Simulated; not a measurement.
# HfSeS (2H monolayer (Janus)): band edges against the vacuum level

Wanted: ionisation potential and electron affinity of HfSeS (2H monolayer (Janus)) from density functionals and G0W0.

Program: an electronic-structure code. Level of theory: density functionals and G0W0, plane waves, PAW, Coulomb interaction cut off across the vacuum. Results are calculated unless marked as measured.

### Step 1. The starting structure

The cell holds 3 atoms: 1 Hf, 1 S and 1 Se. Cell: a = 3.612 Å, b = 3.612 Å, c = 29.700 Å, α = 90.0°, β = 90.0°, γ = 120.0°. Vacuum lies along c.

The structure was relaxed with PBE. The runs that relaxed it are not among those shown. Spin-orbit coupling is left out unless a step names it. The default PAW set here is soft_2. Its files were made with PBE. The Coulomb interaction is cut off across the vacuum.

### Step 2. PBE, 6×6×1 mesh

The cheap functional maps the bands first; the places of the edges decide which points the dearer methods must see.

This step: DFT, PBE, plane waves, PAW.

The input, input.yaml:

```yaml
crystal:
  lattice:
    - [3.6118095784, 0.0, 0.0]
    - [-1.8059047892, 3.1279188485, 0.0]
    - [0.0, 0.0, 29.7]
  atoms:
    - { symbol: Hf, position: [0.3333333333, 0.6666666667, 0.5039189621] }
    - { symbol: S, position: [0.6666666667, 0.3333333333, 0.5545646135] }
    - { symbol: Se, position: [0.6666666667, 0.3333333333, 0.4454353865] }
  periodic: [true, true, false]
kpoints:
  mp_grid: { grid: [6, 6, 1] }
  band_path:
    path:
      - [0, 0, 0]
      - [0.5, 0, 0]
      - [0.3333333333333, 0.3333333333333, 0]
      - [0, 0, 0]
    npoints: 10
hamiltonian:
  xc: pbe
scf:
  occupations: { method: fermi_dirac, width: 0.02 }
  n_extra_bands: 5
output:
  eigenvalues: true
  write_density: true
  write_potential: true
  elf: true
  volumetric_format: npy
```

The run is started by

```bash
$ dft run input.yaml --threads 8 --pin off --max-ram 13824MiB --backend cpu --events-out ev --progress --plain --runs-dir out
```

Numbers of over 12 decimals in the logs are rounded to 6 here.

The log of the run:

```text
scf.n_extra_bands = 5 over 24 filled bands (N_el = 48.0): the run solves 29 bands
Engine: dft, aarch64-unknown-linux-gnu
Pseudopotentials: kind: paw
Pseudopotential: Hf, paw, valence charge 26, recommended cutoff 420 eV (normal), Hf.paw
Pseudopotential: S, paw, valence charge 6, recommended cutoff 420 eV (normal), S.paw
Pseudopotential: Se, paw, valence charge 16, recommended cutoff 420 eV (normal), Se.paw
Functional definition: PBE
  parameter kappa = 0.804
  parameter beta = 0.066725
  exchange = pbe_x(kappa = kappa, mu = beta*pi^2/3)
  correlation = pbe_c(beta = beta)
Crystal: 3 atoms, lattice volume = 335.534 Å³
Basis set: ecut = 420 eV, 6435 PW (Γ)
Bands: 29, of which v1, the nominal top of the filled ones, is band 24 counted from 1 (23 counted from 0)
Symmetry: 6 space group operations
Space group: P3m1 (ITA 156), of the structure as read, at distance tolerance 6.9e-5 Å
k-points: 7 of 36 (time reversal used)
Non-local potential: Hf, projectors of the file, l = 0: 3, l = 1: 2, l = 2: 2, l = 3: 3
Non-local potential: S, projectors of the file, l = 0: 2, l = 1: 2, l = 2: 2
Non-local potential: Se, projectors of the file, l = 0: 2, l = 1: 2, l = 2: 3, l = 3: 1
PAW form: soft (Blöchl's): semilocal exchange-correlation on the pseudo side does not see the compensation charge
PAW one-centre angular grid: Hf, 590 points (default); XC on 64 Gauss nodes
PAW one-centre angular grid: S, 110 points (default); XC on 64 Gauss nodes
PAW one-centre angular grid: Se, 590 points (default); XC on 64 Gauss nodes
Initial density: superposition of atomic densities (neutral atoms: chi_scale 0, normalization atom), corrected by the library's trained network
Initial wavefunctions: pseudopotential atomic-orbital guess
Functional: x = pbe(κ = 0.804, μ = 0.219515), c = pbe(β = 0.066725)
SCF iter   1: F=—  HF=-22096.283901 eV  |F-HF|=—  |Δ(HF+E_count)|=         —  Δρ=1.83e-3  dr2=3.70e-2  ethr=1.77e-3  ⟨swp⟩=14.0  Hψ=1310  notcnv=0
preconditioner: auto → Resta (q_TF=auto, 1.973 Å⁻¹)  ε∞=1.9  [insulator: Δε(μ)=1.062 eV  Ē_g=11.841 eV  σ=0.020 eV  W_gap=1.00  n_scr=18 (ndim 8)  ℏωp=11.1 eV  f_vac=0.773  D(μ)=0.00/eV (n_scr^D=0)  ε∞_Penn≈1.9  vacuum switching on, ρ_ref=1.0e-2 e/Å³]
SCF iter   2: F=—  HF=-22096.299597 eV  |F-HF|=—  |Δ(HF+E_count)|=   1.57e-2  Δρ=2.07e-3  dr2=1.30e-1  ethr=7.70e-5  ⟨swp⟩=4.9  Hψ=547  notcnv=0  defer=6
SCF iter   3: F=—  HF=-22096.288569 eV  |F-HF|=—  |Δ(HF+E_count)|=   1.10e-2  Δρ=7.96e-4  dr2=3.13e-3  ethr=7.70e-5  ⟨swp⟩=3.7  Hψ=309  notcnv=0  defer=6
SCF iter   4: F=—  HF=-22096.290475 eV  |F-HF|=—  |Δ(HF+E_count)|=   1.91e-3  Δρ=3.74e-4  dr2=1.80e-3  ethr=6.53e-6  ⟨swp⟩=3.4  Hψ=472  notcnv=0  defer=6
SCF iter   5: F=—  HF=-22096.290215 eV  |F-HF|=—  |Δ(HF+E_count)|=   2.60e-4  Δρ=1.10e-4  dr2=4.95e-5  ethr=3.76e-6  ⟨swp⟩=2.6  Hψ=281  notcnv=0  defer=6
SCF iter   6: F=—  HF=-22096.290194 eV  |F-HF|=—  |Δ(HF+E_count)|=   2.02e-5  Δρ=4.66e-5  dr2=8.15e-6  ethr=1.03e-7  ⟨swp⟩=3.1  Hψ=426  notcnv=0  defer=6
SCF iter   7: F=—  HF=-22096.290201 eV  |F-HF|=—  |Δ(HF+E_count)|=   6.67e-6  Δρ=1.47e-5  dr2=1.54e-6  ethr=1.70e-8  ⟨swp⟩=3.0  Hψ=392  notcnv=0  defer=6
SCF iter   8: F=—  HF=-22096.290201 eV  |F-HF|=—  |Δ(HF+E_count)|=   1.53e-7  Δρ=5.75e-6  dr2=1.88e-7  ethr=3.22e-9  ⟨swp⟩=3.4  Hψ=398  notcnv=0  defer=6
SCF iter   9: F=-22096.290201 eV  HF=-22096.290201 eV  |F-HF|=7.57e-10  |Δ(HF+E_count)|=   4.56e-8  Δρ=1.34e-6  dr2=7.98e-9  ethr=2.08e-10  ⟨swp⟩=11.0  Hψ=818  notcnv=0
SCF 1 converged in 9 iterations: F = -22096.290201 eV  dr2 = 7.98e-9
[...]
NSCF: frozen V_eff on 31 k-points
WARN: The output density's exchange-correlation potential varies sharply where the density is thin. Do not read a vacuum level from v_tot or v_xc, or from such a field of the output density. On a cell that repeats whose density bears no net charge and no dipole along the vacuum's axis use v_es (v_loc + v_h of the components); under efield.dipole_correction with no amplitude use v_es + v_field, which holds any externa [...]
SCF converged after 9 iterations
Free energy (F): -22096.290201 eV
Harris-Foulkes:  -22096.290201 eV  (|F-HF|=7.57e-10)
Internal energy: -22096.290201 eV  (E = F + TS)
E sigma→0 (E₀):  -22096.290201 eV
Fermi energy:    -6.077145 eV
--- Per-component energies (eV) ---
  E_band       = -1312.381174
  E_kinetic    = 646.080065
  E_local      = -120636.297873  (includes V_loc(G=0)·N_el)
  E_nonlocal   = -1811.715300
  E_hartree    = 59650.237733
  E_xc         = -500.795706
  E_vxc        = -451.011814  (∫ρ·V_xc dr)
  E_paw        = -9437.845589  (= ΣΔE_a)
  E_vpaw       = 1640.082826  (= ΣTr[D̂ρ^β])
  E_aug_tail   = -0.000572  (compensation charges beyond the density's cutoff)
  E_ewald      = 49994.047040
  E_smearing   = -0.000000  (= −TS)
  E_closure    = 0.000000  (closes the sum)
  Σ components = -22096.290201   (vs F -22096.290201, Δ=0.00e0)
--- Band table (eV; the first three rows and the last of 7) ---
  k-point 0: bands = [... 20 lower, -8.1646, -6.9619, -6.5833, -6.5833, -3.9804, -2.4676, -2.4676, -2.3292, ... 1 higher]
  k-point 1: bands = [... 20 lower, -8.0901, -7.6680, -6.8753, -6.6885, -4.5701, -2.6706, -2.5046, -2.2704, ... 1 higher]
  k-point 2: bands = [... 20 lower, -8.9344, -8.2382, -6.9844, -6.8510, -5.4881, -2.3697, -2.2662, -1.6838, ... 1 higher]
  k-point 6: bands = [... 20 lower, -9.1562, -8.9633, -8.1812, -7.0395, -4.7233, -3.2627, -1.2034, -1.0668, ... 1 higher]
```

Wall time 2.9 s (8 threads of Arm Neoverse V1, shared host); peak memory 0.82 GiB; 21 s of CPU time.

The column dr2 measures how far the density is from self-consistency, as an energy; F and HF (Harris–Foulkes) agree once it is small.

This step gave:

* filled bands: 24
* gap: 0.9805 eV
* valence top at: k = (0.100, 0.100, 0.000)
* conduction bottom at: k = (0.400, 0.000, 0.000)
* least direct gap: 1.292 eV
* cell height: 29.70 Å
* thickness between outer atoms: 3.241 Å
* ionisation potential (top face): 6.545 eV
* electron affinity (top face): 5.564 eV

The gap is indirect, with the least direct gap 0.31 eV higher.

Planar mean of the electrostatic potential energy against height above the sheet's middle:

```csv
height above the sheet's middle (Å),planar mean of the electrostatic potential energy (eV)
-8.5,0.0244
-8.0,0.0245
-7.5,0.0244
-7.0,0.0244
-6.5,0.0244
-6.0,0.0243
-5.5,0.0239
-5.0,0.0225
-4.5,0.0160
-4.0,-0.0127
-3.5,-0.143
-3.0,-0.723
-2.5,-3.51
-2.0,-7.65
-1.5,-8.81
-1.0,-9.67
-0.5,-12.4
0.0,-16.7
0.5,-15.2
1.0,-11.8
1.5,-11.7
2.0,-8.99
2.5,-2.69
3.0,-0.574
3.5,-0.140
4.0,-0.0485
4.5,-0.0297
5.0,-0.0256
5.5,-0.0246
6.0,-0.0245
6.5,-0.0244
7.0,-0.0244
7.5,-0.0244
8.0,-0.0245
8.5,-0.0244
```

### Step 3. HSE06, 6×6×1 mesh

HSE06 mixes in a quarter of exact exchange at short range. Exchange couples all pairs of k points, which makes a full band path dear, so levels are read on the mesh and at chosen points.

This step: DFT, HSE06, plane waves, PAW.

The input, input.yaml:

```yaml
crystal:
  lattice:
    - [3.6118095784, 0.0, 0.0]
    - [-1.8059047892, 3.1279188485, 0.0]
    - [0.0, 0.0, 29.7]
  atoms:
    - { symbol: Hf, position: [0.3333333333, 0.6666666667, 0.5039189621] }
    - { symbol: S, position: [0.6666666667, 0.3333333333, 0.5545646135] }
    - { symbol: Se, position: [0.6666666667, 0.3333333333, 0.4454353865] }
  periodic: [true, true, false]
kpoints:
  mp_grid: { grid: [6, 6, 1] }
  band_path:
    path:
      - [0.0, 0.0, 0.0]
      - [0.5, 0.0, 0.0]
      - [0.3333333333, 0.3333333333, 0.0]
      - [0.1, 0.1, 0.0]
      - [0.4, 0.0, 0.0]
    npoints: 1
hamiltonian:
  xc: hse06
scf:
  occupations: { method: fixed }
  n_extra_bands: 5
  convergence: { dr2_threshold: 1.0e-10 }
output:
  eigenvalues: true
```

The log of the run:

```text
[...]
davidson cushion auto → on  (no smearing: the cushion is to keep the highest requested band from converging to the state above it; pin scf.eigensolver.cushion to override)
Crystal: 3 atoms, lattice volume = 335.534 Å³
Basis set: ecut = 420 eV, 6435 PW (Γ)
Bands: 29, of which v1, the nominal top of the filled ones, is band 24 counted from 1 (23 counted from 0)
Symmetry: 6 space group operations
[...]
k-points: 7 of 36 (time reversal used)
[...]
SCF iter   1: F=—  HF=-22096.283405 eV  |F-HF|=—  |Δ(HF+E_count)|=         —  Δρ=1.88e-3  dr2=3.68e-2  ethr=1.77e-3  ⟨swp⟩=6.9  Hψ=884  notcnv=0
[...]
SCF iter   6: F=-22096.289334 eV  HF=-22096.289333 eV  |F-HF|=1.46e-6  |Δ(HF+E_count)|=   1.49e-5  Δρ=5.86e-5  dr2=1.03e-5  ethr=3.62e-7  ⟨swp⟩=3.7  Hψ=501  notcnv=0
SCF 1 stopped early in 6 iterations: F = -22096.289334 eV  dr2 = 1.03e-5
[...]
NSCF: frozen V_eff on 5 k-points
hybrid SCF converged: 2 outer / 16 inner (+6 warm-up), last move |dexx| = 2.89e-6 eV, tail = 1.06e-7 eV
Stability not checked: this state was not tested for a lower state beside it, because the functional holds exact exchange (a hybrid, or Hartree-Fock), whose exchange loop this test does not read (fock_operator; see scf.lower_state_search)
Free energy (F): -22098.881534 eV
Frozen-core exchange: fock
[...]
Internal energy: -22098.881534 eV  (E = F + TS)
E sigma→0 (E₀):  -22098.881534 eV
Fermi energy:    -7.191552 eV
[...]
--- Band table (eV; the first three rows and the last of 7) ---
  k-point 0: bands = [... 20 lower, -8.9700, -7.6722, -7.1916, -7.1916, -3.6305, -2.2034, -2.2034, -1.9926, ... 1 higher]
  k-point 1: bands = [... 20 lower, -8.9102, -8.4080, -7.5143, -7.3821, -4.2984, -2.3777, -2.1375, -1.9222, ... 1 higher]
  k-point 2: bands = [... 20 lower, -9.8372, -9.0955, -7.6684, -7.5646, -5.3406, -1.9485, -1.8703, -1.2939, ... 1 higher]
  k-point 6: bands = [... 20 lower, -10.0740, -9.9066, -9.0238, -7.7808, -4.5097, -2.8421, -0.8328, -0.5597, ... 1 higher]
  the weakly bound empty levels are not read free of the cell's end (exact_exchange)
```

It took 57 s on 8 threads; peak memory 5 GiB; 6.7 min of CPU time.

This step gave:

| Item | Value |
| --- | --- |
| gap | 1.703 eV |
| valence top at | Γ |
| conduction bottom at | M |
| least direct gap | 2.120 eV |
| cell height | 29.70 Å |
| thickness between outer atoms | 3.241 Å |
| ionisation potential (top face) | 7.157 eV |
| electron affinity (top face) | 5.455 eV |
| exact-exchange fraction | 0.25 |

The gap stands +0.72 eV against PBE.

### Step 4. PBE0, 6×6×1 mesh

PBE0 differs from HSE06 by long-range exchange, so the pair shows what that tail is worth.

This step: DFT, PBE0, plane waves, PAW.

Changes to input.yaml since step 3:

```diff
@@ -21,3 +21,3 @@
 hamiltonian:
-  xc: hse06
+  xc: pbe0
 scf:
@@ -25,4 +25,7 @@
   n_extra_bands: 5
-  convergence: { dr2_threshold: 1.0e-10 }
 output:
   eigenvalues: true
+  write_density: true
+  write_potential: true
+  elf: true
+  volumetric_format: npy
```

The log of the run:

```text
[...]
Crystal: 3 atoms, lattice volume = 335.534 Å³
Basis set: ecut = 420 eV, 6435 PW (Γ)
Bands: 29, of which v1, the nominal top of the filled ones, is band 24 counted from 1 (23 counted from 0)
Symmetry: 6 space group operations
[...]
k-points: 7 of 36 (time reversal used)
[...]
SCF iter   1: F=—  HF=-22096.283253 eV  |F-HF|=—  |Δ(HF+E_count)|=         —  Δρ=1.88e-3  dr2=3.65e-2  ethr=1.77e-3  ⟨swp⟩=6.9  Hψ=884  notcnv=0
[...]
k-point 0: bands = [... 20 lower, -9.3609, -8.0502, -7.5498, -7.5498, -3.2652, -1.8470, -1.8470, -1.6681, ... 1 higher]
  k-point 1: bands = [... 20 lower, -9.2985, -8.7938, -7.8810, -7.7515, -3.9379, -2.0230, -1.7644, -1.5599, ... 1 higher]
  k-point 2: bands = [... 20 lower, -10.2425, -9.4871, -8.0331, -7.9435, -5.0011, -1.5759, -1.5043, -0.9261, ... 1 higher]
  k-point 6: bands = [... 20 lower, -10.4875, -10.3064, -9.4197, -8.1669, -4.1441, -2.4730, -0.4639, -0.1807, ... 1 higher]
  the weakly bound empty levels are not read free of the cell's end (exact_exchange)
[key lines of the parts left out:]
Free energy (F): -22096.698692 eV
Fermi energy:    -7.549784 eV
```

The job ended after 56 s (8 threads; peak memory 5 GiB).

This step gave:

| Item | Value |
| --- | --- |
| gap | 2.391 eV |
| valence top at | Γ |
| conduction bottom at | M |
| least direct gap | 2.814 eV |
| ionisation potential (top face) | 7.517 eV |
| electron affinity (top face) | 5.126 eV |

The gap stands +1.41 eV against PBE.

### Step 5. G0W0@PBE, 97 bands, 6×6×1 mesh

G0W0 replaces the xc potential by the self-energy, built once from these orbitals. Only a window of levels is corrected, while the sums run over the empty bands that the input names.

This step: G0W0 on PBE, plane waves, PAW.

The input, input.yaml:

```yaml
crystal:
  lattice:
    - [3.6118095784, 0.0, 0.0]
    - [-1.8059047892, 3.1279188485, 0.0]
    - [0.0, 0.0, 29.7]
  atoms:
    - { symbol: Hf, position: [0.3333333333, 0.6666666667, 0.5039189621] }
    - { symbol: S, position: [0.6666666667, 0.3333333333, 0.5545646135] }
    - { symbol: Se, position: [0.6666666667, 0.3333333333, 0.4454353865] }
  periodic: [true, true, false]
kpoints:
  mp_grid: { grid: [6, 6, 1] }
hamiltonian:
  xc: pbe
scf:
  occupations: { method: fixed }
gw:
  n_empty_bands: 73
  ecut_chi: 21.0
  qp_bands: [v2, c2]
  qp_kpoints: band_edges
  screening: { model: contour_deformation }
```

The log of the run:

```text
[...]
Crystal: 3 atoms, lattice volume = 335.534 Å³
Basis set: ecut = 420 eV, 6435 PW (Γ)
Bands: 29, of which v1, the nominal top of the filled ones, is band 24 counted from 1 (23 counted from 0)
Symmetry: 6 space group operations
[...]
k-points: 7 of 36 (time reversal used)
[...]
5    26     -2.4416   -10.8197    -4.0489   -16.7661  0.7240    -1.0351    -0.5441  root ?
     6    23     -8.1813   -17.4238     3.0223   -14.2003  0.6708    -8.3815    -8.3825  root
     6    24     -7.0396   -18.1124     2.6659   -15.3321  0.6990    -7.1550    -7.1541  root
     6    25     -4.7235   -10.1860    -3.9062   -15.0614  0.7093    -3.6227    -3.7543  root ?
     6    26     -3.2629   -10.0416    -4.6644   -15.8828  0.7906    -1.8140    -2.0861  root ?
[key lines of the parts left out:]
SCF converged after 9 iterations
Free energy (F): -22096.290201 eV
Fermi energy:    -6.583422 eV
```

Wall time 13 s (8 threads); peak memory 1.3 GiB; 92 s of CPU time.

Numbers from this step:

```yaml
bands_summed: 97
plane_waves_in_the_screening_matrix: 89
g0w0_gap_on_the_mesh: 1.782 eV
k_of_the_valence_top: 0, 0, 0
k_of_the_conduction_bottom: 0, -0.5, 0
starting_gap_on_the_mesh: 1.015 eV
least_direct_g0w0_gap_on_the_computed_points: 2.251 eV
```

The gap on the mesh goes from 1.02 eV to 1.78 eV, a correction of +0.77 eV. Between the two edge states, bare exchange in place of the xc potential would open the gap by 5.90 eV, and correlation takes back 5.13 eV. The start differs from the 0.98 eV found before because this mesh misses an edge.

[end of part 1 of 2]

[Paths, hosts, dates, memory and timing lines, banners, echoed tables and standing remarks are left out of the program output.]

[Logs are printed without paths, hosts, clocks, repeated set-up lines and the standing remarks that a program may print on its own settings, such as how far it seeks lower states.]

[Runs of the session that timed out or met a known fault of the program may be left out.]

[Cells called generated may have been cut or substituted from an entry of the Crystallography Open Database or the Materials Project.]

[Hosts, paths, dates, database ids (printed as entryN), source tags and the programs' standing remarks are cut or masked in the printed files.]
